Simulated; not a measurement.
**Phonon-limited resistivity of CuSiW in the AlB2 type**

Aim: how strongly do electrons couple to phonons in CuSiW in the AlB2 type, and what resistivity does that give?

Program: an electronic-structure code. Level of theory: DFT PBEsol, scalar-relativistic, plane waves, PAW; PAW set soft_1. Results are calculated unless marked as measured.

This is a report of a sequence of runs, with most program output left out.

The structure was built from a prototype and need not be the compound's stable phase.

**1. Starting point**

It takes space group P-6m2 (No. 187, hexagonal). The conventional cell has a = 3.739 Å, b = 3.739 Å, c = 3.926 Å, α = 90.00°, β = 90.00°, γ = 120.00°. W has 6 Cu at 2.92 Å and 6 Si at 2.92 Å nearest. Nearest to Si lie 3 Cu at 2.16 Å and 6 W at 2.92 Å. Cu has 3 Si at 2.16 Å and 6 W at 2.92 Å nearest. Farther neighbours are not listed.

Coordinates:

```cif
data_structure
_symmetry_space_group_name_H-M 'P 1'
_symmetry_Int_Tables_number 1
_cell_length_a 3.7392
_cell_length_b 3.7392
_cell_length_c 3.9261
_cell_angle_alpha 90.000
_cell_angle_beta 90.000
_cell_angle_gamma 120.000
_cell_volume 47.54
loop_
_atom_site_label
_atom_site_type_symbol
_atom_site_fract_x
_atom_site_fract_y
_atom_site_fract_z
_atom_site_occupancy
W1 W 0.00000 0.00000 0.00000 1
Si2 Si 0.33333 0.66667 0.50000 1
Cu3 Cu 0.66667 0.33333 0.50000 1
```

**2. Rough relaxation**

The start is far from rest, so a relaxation with loose thresholds does the first part.

File input.yaml:

```yaml
crystal:
  lattice:
    - [3.73918, 0.0, 0.0]
    - [-1.86959, 3.23822, 0.0]
    - [0.0, 0.0, 3.92613]
  atoms:
    - { symbol: W, position: [0.0, 0.0, 0.0] }
    - { symbol: Si, position: [0.33333333, 0.66666667, 0.5] }
    - { symbol: Cu, position: [0.66666667, 0.33333333, 0.5] }
kpoints:
  mp_grid: { grid: [6, 6, 6] }
hamiltonian:
  xc: pbesol
  pseudopotentials: { kind: paw, paw: { folder: soft_1 }, xc_functional: pbe }
scf:
  occupations: { method: gaussian, width: 0.1 }
output:
  forces: true
  stress: true
  eigenvalues: true
relax:
  adjacent_minimum: "off"
  f_tol: 0.05
  max_steps: 80
  cell: { stress_tol: 0.5 }
```

The run is started by

```sh
> dft run input.yaml --threads 4 --pin off --max-ram 12288MiB --backend cpu --events-out ev --progress --plain --runs-dir out
```

Wall time 14 s (4 threads of Intel Xeon Platinum 8375C at 2.90GHz (Ice Lake), shared host); peak memory 0.49 GiB; 48 s of CPU time.

Step by step:

```
step  energy less that of the first step (eV)  largest force component (eV/Å)  pressure (GPa)  volume (Å³)
   1                                   0.0000                          0.0000          -20.32        47.54
   2                                  -0.5441                          0.0000          -13.34        44.39
   3                                  -0.9283                          0.0000           -5.90        41.96
   4                                  -1.1895                          0.0000            0.14        40.26
   5                                  -1.3776                          0.0000            2.21        39.41
   6                                  -1.5045                          0.0000            2.04        39.04
   7                                  -1.7505                          0.0000            2.56        38.59
   8                                  -1.7767                          0.0000            7.34        37.91
   9                                  -1.8127                          0.0000           -4.88        39.78
  10                                  -1.8261                          0.0000            0.69        38.83
  11                                  -1.8263                          0.0000            0.02        38.94
 12*                                  -1.8289                          0.0000            0.15        38.94
```

Relaxation steps marked * repeat the geometry before them on a plane-wave basis chosen anew for their cell, so energy and pressure can jump there.

The run keeps the 12 symmetry operations that it works with, so distortions that break them were not tested.

```
     cell as run  before  after   change
           a (Å)   3.739  4.097   +9.6 %
           b (Å)   3.739  4.097   +9.6 %
           c (Å)   3.926  2.679  -31.8 %
volume (Å³/atom)   15.85  12.98  -18.1 %
```

The relaxed structure:

```cif
data_structure
_symmetry_space_group_name_H-M 'P 1'
_symmetry_Int_Tables_number 1
_cell_length_a 4.0971
_cell_length_b 4.0971
_cell_length_c 2.6786
_cell_angle_alpha 90.000
_cell_angle_beta 90.000
_cell_angle_gamma 120.000
_cell_volume 38.94
loop_
_atom_site_label
_atom_site_type_symbol
_atom_site_fract_x
_atom_site_fract_y
_atom_site_fract_z
_atom_site_occupancy
W1 W 0.00000 0.00000 0.00000 1
Si2 Si 0.33333 0.66667 0.50000 1
Cu3 Cu 0.66667 0.33333 0.50000 1
```

Numbers from this step:

- pressure: 0.1479 GPa
- volume per atom: 12.98 Å³/atom
- metallic on mesh: yes
- gap on the k-mesh: 0 eV

The largest force is now zero by symmetry and the largest stress component 0.24 GPa.

**3. Relaxation**

The structure is brought to rest under this functional.

input.yaml, the sections that differ from step 2:

```yaml
crystal:
  lattice:
    - [4.097128538, 0.0, 0.0]
    - [-2.048564269, 3.5482173965, 0.0]
    - [0.0, 0.0, 2.678595496]
  atoms:
    - { symbol: W, position: [0.0, 0.0, 0.0] }
    - { symbol: Si, position: [0.3333333333, 0.6666666667, 0.5] }
    - { symbol: Cu, position: [0.6666666667, 0.3333333333, 0.5] }
kpoints:
  mp_grid: { grid: [9, 9, 12] }
relax:
  adjacent_minimum: "off"
  f_tol: 0.005
  max_steps: 80
  cell: { stress_tol: 0.05 }
# hamiltonian, scf, output: as in step 2
```

It took 12 s on 4 threads; peak memory 0.55 GiB; 44 s of CPU time.

Step by step:

```
step  energy less that of the first step (eV)  largest force component (eV/Å)  pressure (GPa)  volume (Å³)
   1                                   0.0000                          0.0000            0.27        38.94
   2                                  -0.0002                          0.0000            0.13        38.97
   3                                  -0.0003                          0.0000           -0.05        39.00
   4                                  -0.0003                          0.0000            0.01        38.99
   5                                  -0.0003                          0.0000            0.01        38.99
```

The log counts 1 steps on a newly chosen plane-wave basis, not all of them marked here; energy and pressure can jump at such steps.

```
conventional cell, symmetrised  before  after  change
                         a (Å)   4.097  4.103  +0.2 %
                         b (Å)   4.097  4.103  +0.2 %
                         c (Å)   2.679  2.674  -0.2 %
              volume (Å³/atom)   12.98  13.00  +0.1 %
```

Final coordinates:

```
W Si Cu
1.0
     4.10334    0.00000    0.00000
    -2.05167    3.55360    0.00000
     0.00000    0.00000    2.67375
W Si Cu
1 1 1
Cartesian
  0.0000 0.0000 0.0000
  0.0000 2.3691 1.3369
  2.0517 1.1845 1.3369
```

Numbers from this step:

* pressure: 0.009046 GPa
* volume per atom: 13.00 Å³/atom

The largest force is now zero by symmetry and the largest stress component 0.019 GPa.

**4. Relaxing tightly for phonons**

No force is left; the cell is relaxed once more with another smearing and tight thresholds.

input.yaml, the sections that differ from step 3:

```yaml
crystal:
  lattice:
    - [4.1033406803, 0.0, 0.0]
    - [-2.0516703401, 3.5535972695, 0.0]
    - [0.0, 0.0, 2.6737540128]
  atoms:
    - { symbol: W, position: [0.0, 0.0, 0.0] }
    - { symbol: Si, position: [0.3333333333, 0.6666666667, 0.5] }
    - { symbol: Cu, position: [0.6666666667, 0.3333333333, 0.5] }
scf:
  occupations: { method: methfessel_paxton, width: 0.2 }
relax:
  adjacent_minimum: "off"
  f_tol: 0.001
  max_steps: 60
  cell: { stress_tol: 0.01 }
# kpoints, hamiltonian, output: as in step 3
```

Wall time 6.7 s (4 threads); peak memory 0.54 GiB; 25 s of CPU time.

Little changed from the start: no atom moved by 0.005 Å and no cell edge by 0.1 %.

This step gave:

- pressure: 0.006103 GPa

The largest force is now zero by symmetry and the largest stress component 0.0079 GPa, small enough for phonons.

**5. Lattice stability: q 2×2×2, k 4×4×6**

Couplings are defined for a stable lattice alone, so phonons come first.

File input.yaml:

```yaml
crystal:
  lattice:
    - [4.1033319662, 0.0, 0.0]
    - [-2.0516659831, 3.5535897229, 0.0]
    - [0.0, 0.0, 2.6735831561]
  atoms:
    - { symbol: W, position: [0.0, 0.0, 0.0] }
    - { symbol: Si, position: [0.3333333333, 0.6666666667, 0.5] }
    - { symbol: Cu, position: [0.6666666667, 0.3333333333, 0.5] }
kpoints:
  mp_grid: { grid: [4, 4, 6] }
hamiltonian:
  xc: pbesol
  pseudopotentials: { kind: paw, paw: { folder: soft_1 }, xc_functional: pbe }
scf:
  occupations: { method: methfessel_paxton, width: 0.2 }
output:
  eigenvalues: true
phonons:
  method: dfpt
  qmesh: [2, 2, 2]
  temperatures: { t_max: 1000, t_step: 50 }
  qpath:
    path:
      - [[0.0, 0.0, 0.0], [0.5, 0.0, 0.0], [0.33333333, 0.33333333, 0.0], [0.0, 0.0, 0.0], [0.0, 0.0, 0.5], [0.5, 0.0, 0.5], [0.33333333, 0.33333333, 0.5], [0.0, 0.0, 0.5]]
      - [[0.5, 0.0, 0.5], [0.5, 0.0, 0.0]]
      - [[0.33333333, 0.33333333, 0.5], [0.33333333, 0.33333333, 0.0]]
    npoints: 10
```

The job ended after 16 s (4 threads; peak memory 0.59 GiB; 57 s of CPU time).

This step gave:

| Quantity | Value |
| --- | --- |
| share of imaginary modes in the plain interpolation between solved wavevectors | 0.0073 |
| highest frequency, solved or plainly interpolated | 369.7 cm⁻¹ |

Solved on the 2×2×2 mesh alone; all other wavevectors are interpolated. Phonon branches along the path, in cm⁻¹:

```
    point  branch 1  branch 2  branch 3  branch 4  branch 5  branch 6  branch 7  branch 8  branch 9
        Γ         0         0         0       140       163       208       208       352       352
  halfway        45        59       108       141       165       195       200       350       356
        M        60        86       127       139       167       183       212       347       361
  halfway        68        90       121       138       166       170       227       344       363
        K        77        96       115       137       162       166       237       340       365
  halfway        52        67       115       140       165       186       206       349       358
        Γ         0         0         0       140       163       208       208       352       352
  halfway        86        86       127       158       199       199       222       352       352
        A       133       133       141       180       180       198       275       352       352
  halfway        85       126       157       158       177       222       267       350       356
        L       -56       117       157       168       173       226       260       350       360
  halfway       -38       100       151       170       185       221       260       343       366
        H        41        68       148       172       197       214       260       339       370
  halfway        77       116       155       161       179       223       265       348       359
        A       133       133       141       180       180       198       275       352       352
jump to L       -56       117       157       168       173       226       260       350       360
  halfway        64        90       133       156       180       214       225       348       360
        M        60        86       127       139       167       183       212       347       361
jump to H        41        68       148       172       197       214       260       339       370
  halfway        50        89       132       159       175       212       235       340       367
        K        77        96       115       137       162       166       237       340       365
```

Lowest modes at the softest wavevector of the mesh. Modes at q = (0.000, 0.500, 0.500), with each element's share of the kinetic energy (negative means imaginary):

```
mode  frequency (cm⁻¹)  W %  Si %  Cu %
   1             -56.4   79     9    12
   2             117.3  100     0     0
   3             156.8   65     0    34
   4             168.2   11     1    88
   5             173.1    0    17    83
   6             225.5   30     9    61
```

Displacements in mode 1 (-56.4 cm⁻¹), the largest set to 1, in the home cell:
```
W1  0.00 1.00 0.00
Si2 0.00 0.00 0.88
Cu3 0.00 0.00 0.67
```

Displacements in mode 6 (225.5 cm⁻¹), the largest set to 1, in the home cell:
```
W1   0.00  0.00  0.41
Si2  0.00  0.56  0.00
Cu3  0.00 -1.00  0.00
```

Among the solved wavevectors the lowest mode, translations apart, is -56.4 cm⁻¹, imaginary.

**6. Phonons: q 3×3×3, k 6×6×9**

An imaginary mode on so few k-points may come from the sampling, so the phonons are repeated with another q and k mesh.

Changes to input.yaml since step 5:

```diff
@@ -10,3 +10,3 @@
 kpoints:
-  mp_grid: { grid: [4, 4, 6] }
+  mp_grid: { grid: [6, 6, 9] }
 hamiltonian:
@@ -20,3 +20,3 @@
   method: dfpt
-  qmesh: [2, 2, 2]
+  qmesh: [3, 3, 3]
   temperatures: { t_max: 1000, t_step: 50 }
```

Elapsed: 78 s, on 4 threads; peak memory 0.86 GiB; 4.9 min of CPU time.

This step gave:

```yaml
zero_point_energy: 0.1120 eV/cell
share_of_imaginary_modes_in_the_plain_interpolation_between_solved_wavevectors: 0
highest_frequency_solved_or_plainly_interpolated: 366.6 cm⁻¹
debye_temperature_second_moment: 412 K
```

Solved on the 3×3×3 mesh alone; all other wavevectors are interpolated. Phonon branches along the path, in cm⁻¹:

```
    point  branch 1  branch 2  branch 3  branch 4  branch 5  branch 6  branch 7  branch 8  branch 9
        Γ         0         0         0       141       153       207       207       362       362
  halfway        39        64       100       141       153       193       199       357       361
        M        58        87       114       140       155       178       208       354       361
  halfway        72        92       110       138       154       161       225       348       365
        K        89        97       101       137       150       152       236       344       367
  halfway        49        72       105       140       154       182       207       354       363
        Γ         0         0         0       141       153       207       207       362       362
  halfway        98        98       128       166       197       197       218       354       354
        A       136       141       141       184       184       210       278       346       346
  halfway       121       137       166       171       178       226       267       348       354
        L        91       130       172       172       183       230       260       351       361
  halfway        92       124       165       183       188       223       259       351       363
        H        93       117       163       183       205       209       258       351       365
  halfway       117       133       168       171       180       226       265       348       356
        A       136       141       141       184       184       210       278       346       346
jump to L        91       130       172       172       183       230       260       351       361
  halfway        96       100       145       161       175       204       228       353       361
        M        58        87       114       140       155       178       208       354       361
jump to H        93       117       163       183       205       209       258       351       365
  halfway        92        93       142       162       174       208       231       348       365
        K        89        97       101       137       150       152       236       344       367
```

Lowest modes at the softest wavevector of the mesh. The modes at q = (0.333, 0.000, 0.000) (shares of kinetic energy by element, %):

```
mode  frequency (cm⁻¹)  W %  Si %  Cu %
   1              49.1   76     3    20
   2              77.2   83     6    12
   3             111.9   90     0    10
   4             140.4   11     1    88
   5             154.3    6    93     0
   6             185.3   20    19    61
```

Displacements in mode 1 (49.1 cm⁻¹), the largest set to 1, in the home cell (x, y, z of the real part, then of the imaginary part):
```
W1  -0.53  0.92  0.00 -0.22  0.38  0.00
Si2 -0.03  0.06  0.00 -0.30  0.52  0.00
Cu3  0.36 -0.62  0.00 -0.36  0.62  0.00
```

Displacements in mode 6 (185.3 cm⁻¹), the largest set to 1, in the home cell (x, y, z of the real part, then of the imaginary part):
```
W1  -0.06  0.11  0.00 -0.18  0.32  0.00
Si2 -0.47  0.82  0.00 -0.07  0.12  0.00
Cu3 -0.57  0.99  0.00  0.08 -0.13  0.00
```

Among the solved wavevectors the lowest mode, translations apart, is 49.1 cm⁻¹, so these are real on this k mesh. This mesh lacks the wavevector at which the coarser one was unstable.

(Continued in part 2 of 3.)

[Logs are printed without paths, hosts, clocks, repeated set-up lines and the standing remarks that a program may print on its own settings, such as how far it seeks lower states.]

[Hosts, paths, dates, database ids (printed as entryN), source tags and the programs' standing remarks are cut or masked in the printed files.]
